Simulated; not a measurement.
# Be(0001) / 5.0 Å vacuum / Be(0001): how fine must the k-mesh be?, part 2 of 2

How does the current of Be(0001) / 5.0 Å vacuum / Be(0001) move with the k-mesh?

unnamed code; plane-wave DFT, PBE, PAW files; density and current solved under bias between two reservoirs (Landauer), atoms on ideal sites.

So far. Step 4 (Transmission mesh of span 50 Å): The biased cycles converged, and the potential of a lead differs from one period to the next by at most 88 meV, more than the few hundredths of an eV wanted.

## Step 5: Transmission mesh of span 90 Å

This rung takes 15×15 points for the density and 46×46 for the transmission; the ladder names a rung by the width, 90 Å, that the transmission's count times the spacing of lattice rows has to reach.

n

input.yaml reads:

```yaml
crystal:
  lattice:
    - [2.2866, 0.0, 0.0]
    - [-1.1433, 1.9802536883, 0.0]
    - [0.0, 0.0, 65.5829]
  atoms:
    - { symbol: Be, position: [0.3333333333, 0.6666666667, 0.1067351398] }
    - { symbol: Be, position: [0.6666666667, 0.3333333333, 0.1340539988] }
    - { symbol: Be, position: [0.3333333333, 0.6666666667, 0.1613728579] }
    - { symbol: Be, position: [0.6666666667, 0.3333333333, 0.1886917169] }
    - { symbol: Be, position: [0.3333333333, 0.6666666667, 0.2160105759] }
    - { symbol: Be, position: [0.6666666667, 0.3333333333, 0.243329435] }
    - { symbol: Be, position: [0.3333333333, 0.6666666667, 0.270648294] }
    - { symbol: Be, position: [0.6666666667, 0.3333333333, 0.297967153] }
    - { symbol: Be, position: [0.3333333333, 0.6666666667, 0.3252860121] }
    - { symbol: Be, position: [0.6666666667, 0.3333333333, 0.3526048711] }
    - { symbol: Be, position: [0.3333333333, 0.6666666667, 0.3799237301] }
    - { symbol: Be, position: [0.6666666667, 0.3333333333, 0.4072425892] }
    - { symbol: Be, position: [0.3333333333, 0.6666666667, 0.4345614482] }
    - { symbol: Be, position: [0.6666666667, 0.3333333333, 0.4618803072] }
    - { symbol: Be, position: [0.6666666667, 0.3333333333, 0.5381196928] }
    - { symbol: Be, position: [0.3333333333, 0.6666666667, 0.5654385518] }
    - { symbol: Be, position: [0.6666666667, 0.3333333333, 0.5927574108] }
    - { symbol: Be, position: [0.3333333333, 0.6666666667, 0.6200762699] }
    - { symbol: Be, position: [0.6666666667, 0.3333333333, 0.6473951289] }
    - { symbol: Be, position: [0.3333333333, 0.6666666667, 0.6747139879] }
    - { symbol: Be, position: [0.6666666667, 0.3333333333, 0.702032847] }
    - { symbol: Be, position: [0.3333333333, 0.6666666667, 0.729351706] }
    - { symbol: Be, position: [0.6666666667, 0.3333333333, 0.756670565] }
    - { symbol: Be, position: [0.3333333333, 0.6666666667, 0.7839894241] }
    - { symbol: Be, position: [0.6666666667, 0.3333333333, 0.8113082831] }
    - { symbol: Be, position: [0.3333333333, 0.6666666667, 0.8386271421] }
    - { symbol: Be, position: [0.6666666667, 0.3333333333, 0.8659460012] }
    - { symbol: Be, position: [0.3333333333, 0.6666666667, 0.8932648602] }
kpoints:
  mp_grid: { grid: [15, 15, 1] }
hamiltonian:
  xc: pbe
scf:
  occupations: { method: fermi_dirac, width: 0.1 }
  max_iter: 80
output:
  current_voltage:
    leads: [[6, 8], [20, 22]]
    bias: [0.5]
    kmesh: [46, 46]
    de: 0.036
    electrode_ends: [13, 14]
  write_potential: true
  write_density: true
  volumetric_format: npy
```

Started as:

```
$ dft run input.yaml --threads 8 --pin off --max-ram 14336MiB --backend cpu --events-out ev --progress --plain --runs-dir out
```

Numbers of over 12 decimals in the logs are rounded to 6 here.

The program printed:

```text
[...]
Crystal: 28 atoms, lattice volume = 296.963 Å³
Basis set: ecut = 420 eV, 5775 PW (Γ)
Bands: 56, of which v1, the nominal top of the filled ones, is band 28 counted from 1 (27 counted from 0)
Symmetry: 12 space group operations
[...]
k-points: 27 of 225 (time reversal used)
[...]
SCF iter   1: F=—  HF=-2595.403450 eV  |F-HF|=—  |Δ(HF+E_count)|=         —  Δρ=2.11e-3  dr2=9.09e-2  ethr=1.77e-3  ⟨swp⟩=10.6  Hψ=11370  notcnv=0  defer=265
[...]
SCF iter   7: F=-2595.398499 eV  HF=-2595.398499 eV  |F-HF|=4.67e-10  |Δ(HF+E_count)|=   1.06e-7  Δρ=2.06e-6  dr2=3.03e-8  ethr=1.79e-10  ⟨swp⟩=21.7  Hψ=10024  notcnv=0
SCF 1 converged in 7 iterations: F = -2595.398499 eV  dr2 = 3.03e-8
[...]
bias +0 V, iteration  1: dr2 1.02e-3 eV, mean Fermi level 4.7104 eV
bias +0 V, iteration  2: dr2 2.70e-4 eV, mean Fermi level 4.7103 eV
bias +0 V, iteration  3: dr2 2.86e-5 eV, mean Fermi level 4.7103 eV
bias +0 V, iteration  4: dr2 1.69e-6 eV, mean Fermi level 4.7104 eV
bias +0 V, iteration  5: dr2 7.94e-8 eV, mean Fermi level 4.7105 eV
bias +0.5 V, iteration  1: dr2 1.50e1 eV, mean Fermi level 4.7185 eV
bias +0.5 V, iteration  2: dr2 1.99e0 eV, mean Fermi level 4.7000 eV
bias +0.5 V, iteration  3: dr2 2.21e-1 eV, mean Fermi level 4.7158 eV
bias +0.5 V, iteration  4: dr2 6.21e-3 eV, mean Fermi level 4.7118 eV
bias +0.5 V, iteration  5: dr2 1.39e-3 eV, mean Fermi level 4.7112 eV
bias +0.5 V, iteration  6: dr2 1.89e-4 eV, mean Fermi level 4.7111 eV
bias +0.5 V, iteration  7: dr2 1.15e-5 eV, mean Fermi level 4.7112 eV
bias +0.5 V, iteration  8: dr2 1.04e-6 eV, mean Fermi level 4.7112 eV
bias +0.5 V, iteration  9: dr2 1.43e-7 eV, mean Fermi level 4.7112 eV
bias +0.5 V, iteration 10: dr2 1.96e-8 eV, mean Fermi level 4.7112 eV
transmission: 600 of 6000 steps passed
transmission: 1200 of 6000 steps passed
[...]
transmission: 6000 of 6000 steps passed
[...]
SCF converged after 7 iterations
Free energy (F): -2595.398499 eV
[...]
Internal energy: -2595.288598 eV  (E = F + TS)
E sigma→0 (E₀):  -2595.343548 eV
Entropy (-TS):   -0.109901 eV (-3.925 meV/atom)
Fermi energy:    4.711545 eV
[...]
--- Band table (eV; the first three rows and the last of 27) ---
  k-point 0: bands = [... 24 lower, 0.0050, 0.0110, 1.9911, 2.1530, 2.1536, 2.3330, 6.1388, 6.1573, ... 24 higher]
  k-point 1: bands = [... 24 lower, 0.1606, 0.1667, 2.1393, 2.2982, 2.2991, 2.4750, 6.1862, 6.2048, ... 24 higher]
  k-point 2: bands = [... 24 lower, 0.6246, 0.6311, 2.5801, 2.7300, 2.7316, 2.8970, 6.3171, 6.3363, ... 24 higher]
  k-point 26: bands = [... 24 lower, 3.8372, 3.8374, 3.8579, 3.8579, 3.8614, 3.8615, 4.1765, 4.1765, ... 24 higher]
--- Current–voltage curve ---
[...]
electrodes : end at 30.29 and 35.29 Å
  density    : 88 bands, filled at a thermal energy of 1.000e-1 eV; current at 300 K
[...]
At 0 V the conductance is 3.3065e-8 S, 7.3023e11 S/m².
```

The job ended after 2.3 min (8 threads of Arm Neoverse N1, shared host; peak memory 1.7 GiB).

Numbers from this step:

```
free energy                               : -2595.3985 eV
energy at zero smearing                   : -2595.3435 eV
Fermi energy                              : 4.712 eV
conductance at 0 V                        : 7.30e11 S/m²
conductance at 0 V per cell               : 4.27e-4 G₀
current at 0.5 V                          : 7.64e-9 A
voltage drop at 0.5 V                     : 0.4788 V
I/V at the lowest positive bias, per cell : 1.97e-4 G₀
```

Cell area 4.528 Å². The current through one cell, I by bias:

```csv
bias (V),"current through one cell, I (nA)"
0.000,0
0.500,7.64
```

Curves for up to five of the biases; the window between the two Fermi levels is ±V/2. Table of transmission per spin, zone mean by energy, zero at the mean Fermi level; read off at these points:

```csv
energy (eV),0 V,0.5 V
-0.540,-,2.5e-4
-0.504,-,2.6e-4
-0.468,-,2.6e-4
-0.432,-,2.8e-4
-0.396,-,2.5e-4
-0.360,-,2.9e-4
-0.324,-,2.2e-4
-0.288,3.2e-4,2.3e-4
-0.252,3.6e-4,1.9e-4
-0.216,4.0e-4,2.0e-4
-0.180,3.4e-4,1.7e-4
-0.144,4.2e-4,1.7e-4
-0.108,3.0e-4,2.0e-4
-0.072,3.3e-4,3.6e-4
-0.036,4.9e-4,1.9e-4
0.000,2.8e-4,1.8e-4
0.036,3.9e-4,1.8e-4
0.072,2.3e-4,2.2e-4
0.108,2.6e-4,2.4e-4
0.144,4.3e-4,1.9e-4
0.180,3.0e-4,2.3e-4
0.216,2.8e-4,1.8e-4
0.252,2.9e-4,1.4e-4
0.288,3.0e-4,1.6e-4
0.324,-,1.5e-4
0.360,-,1.8e-4
0.396,-,2.0e-4
0.432,-,2.6e-4
0.468,-,2.1e-4
0.504,-,1.7e-4
0.540,-,2.3e-4
```

Open channels of the leads at 0 V, zone mean against energy, zero at the Fermi level:

```csv
energy (eV),channels left,channels right
-0.288,0.213,0.213
-0.252,0.207,0.207
-0.216,0.201,0.201
-0.180,0.193,0.193
-0.144,0.181,0.181
-0.108,0.164,0.164
-0.072,0.176,0.176
-0.036,0.176,0.176
0.000,0.170,0.170
0.036,0.179,0.179
0.072,0.153,0.153
0.108,0.142,0.142
0.144,0.139,0.139
0.180,0.133,0.133
0.216,0.136,0.136
0.252,0.125,0.125
0.288,0.113,0.113
```

The Hartree potential energy less that at 0 V, planar mean, 0.5 V by z:

```csv
z (Å),"Hartree potential energy less that at 0 V, planar mean, 0.5 V (eV)"
2,0.0889
4,0.179
6,0.249
8,0.252
10,0.252
12,0.252
14,0.251
16,0.250
18,0.248
20,0.246
22,0.243
24,0.241
26,0.239
28,0.239
30,0.236
32,0.110
34,-0.204
36,-0.239
38,-0.239
40,-0.238
42,-0.237
44,-0.234
46,-0.233
48,-0.242
50,-0.247
52,-0.249
54,-0.250
56,-0.250
58,-0.249
60,-0.240
62,-0.163
64,-0.0737
```

The conductance at 0 V is 7.3e11 S/m², 35 % under the 1.1e12 S/m² of the last finished run.

## Step 6: Current against the setting

This step: plane-wave DFT, PBE, PAW files; density and current solved under bias between two reservoirs (Landauer), atoms on ideal sites; current against the mesh across the current.

Table of current at 0.5 V by span of the transmission's mesh:

```csv
span of the transmission's mesh (Å),current at 0.5 V (nA)
12.0,29.9
25.0,13.2
50.0,8.99
90.0,7.64
```

Conductance at 0 V against span of the transmission's mesh:

```csv
span of the transmission's mesh (Å),conductance at 0 V (S/m²)
12.0,2.5e12
25.0,8.5e11
50.0,1.1e12
90.0,7.3e11
```

## Step 7: What came out

| Quantity | Value |
| --- | --- |
| current at 0.5 V, least span asked of the mesh across the current 50 Å | 0.008993 µA |
| current at 0.5 V, least span asked of the mesh across the current 90 Å | 0.007645 µA |

What this shows: Over the ladder the current at 0.5 V spans 291 %. Against the dearest finished run (2.3 min), the cheapest (28 s) is 291 % off in the current and the next-dearest (56 s) 18 %. The dearest run is a reference, not a converged limit. Both meshes change along the ladder, but the two middle rungs share the density's mesh: between them the current moves by 32 %, the effect of the transmission's mesh alone. On every other k-point the current of the dearest run differs by up to 9.6 % (at 0.5 V), a sign, though no proof, that the mesh serves. The drop across the junction at 0.5 V runs from 0.479 to 0.494 V, and the leads' misfit from 69 to 300 meV.

[Logs are printed without paths, hosts, clocks, repeated set-up lines and the standing remarks that a program may print on its own settings, such as how far it seeks lower states.]

[Hosts, paths, dates, database ids (printed as entryN), source tags and the programs' standing remarks are cut or masked in the printed files.]
